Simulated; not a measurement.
# Hf2C(OH)2 MXene under honeycomb MgO, AC: dipole of the cell against applied field, fitted and tested on a withheld row

System: Hf2C(OH)2 MXene under honeycomb MgO, AC, 2 H, 3 O, 2 Hf, 1 C and 1 Mg in the cell. Cell as run: a = 3.243, b = 3.243, c = 26.970 Å, angles 90.0, 90.0, 120.0°, 9 atoms. From the study “Stack of Hf2C(OH)2 MXene under honeycomb MgO, shifted by two thirds of the diagonal in a perpendicular field”.

Method: plane-wave DFT, PBEsol-D3(BJ), built-in PAW; response to a field along the normal, atoms held. The program's warnings: vacuum below Fermi and xc potential rough in thin density. There is no gap over 0.03 eV, with or without the field. The main runs have no spin polarisation; a magnetic state could lie lower and would change these results. Spin-orbit coupling is left out, which matters for the bands of elements this heavy.

Computed values, one withheld:

```csv
applied field (V/Å),dipole of the cell (e·Å)
-0.25,-0.1960
-0.03,-0.0302
0,-0.0078
0.03,0.0146
0.15,?
0.25,0.1795
```

What dipole of the cell should the row at applied field = 0.15 V/Å hold? Fit a suitable law to the other rows.

**Law.** In a weak field the induced dipole is proportional to the field, so the points should lie on a straight line whose intercept is the permanent dipole. In symbols, p = c0 + c1 F, with dipole of the cell in e·Å.

**Fit.** Least squares on 5 rows: the means are 0 for F and -0.00798 for the value; the sums about the means are Sxx = 0.1268 and Sxy = 0.095219. So c1 = Sxy/Sxx = 0.750938 and c0 = -0.00798 − c1 × 0 = -0.00798.

```csv
applied field (V/Å),computed,fit,computed − fit
-0.25,-0.1960,-0.19571,-0.00029
-0.03,-0.0302,-0.03051,0.00031
0,-0.0078,-0.00798,0.00018
0.03,0.0146,0.01455,0.00005
0.25,0.1795,0.17975,-0.00025
```

The slope, 0.751 e Å²/V, is the response of the cell; times 14.40 eV Å it is a polarisability volume α of 10.8 Å³. Over the cell's area of 9.107 Å², 4πα/A = 14.9 Å, which in a slab model is d (1 − 1/ε).

**Prediction.** At applied field = 0.15 V/Å the law predicts 0.10466 e·Å. The computed value is 0.1043 e·Å, 0.00036 below the prediction (0.3 % of it). The row lies between fitted rows, so this is an interpolation. The miss is 1.5 times the rms residual of the fit, 0.00024.

Wall times in the study that this comes from, which may hold more runs than are used here (PBEsol-D3(BJ), Hf2MgH2CO3, 9 atoms, k-mesh 18×18×1, cutoff 420 eV), all on 2 threads of Intel Xeon Platinum 8488C (Sapphire Rapids), shared host:

| run | runs | wall time |
| --- | --- | --- |
| SCF, bands and DOS | 2 | 80 s to 1.8 min each |
| SCF and bands | 4 | 53 to 55 s each |

[Logs are printed without paths, hosts, clocks, repeated set-up lines and the standing remarks that a program may print on its own settings, such as how far it seeks lower states.]

[Hosts, paths, dates, database ids (printed as entryN), source tags and the programs' standing remarks are cut or masked in the printed files.]

[Maps of the electrostatic potential energy from the program leave out the sawtooth potential of an applied field or a dipole correction, so their vacuum need not be flat; planar profiles and work functions include it.]
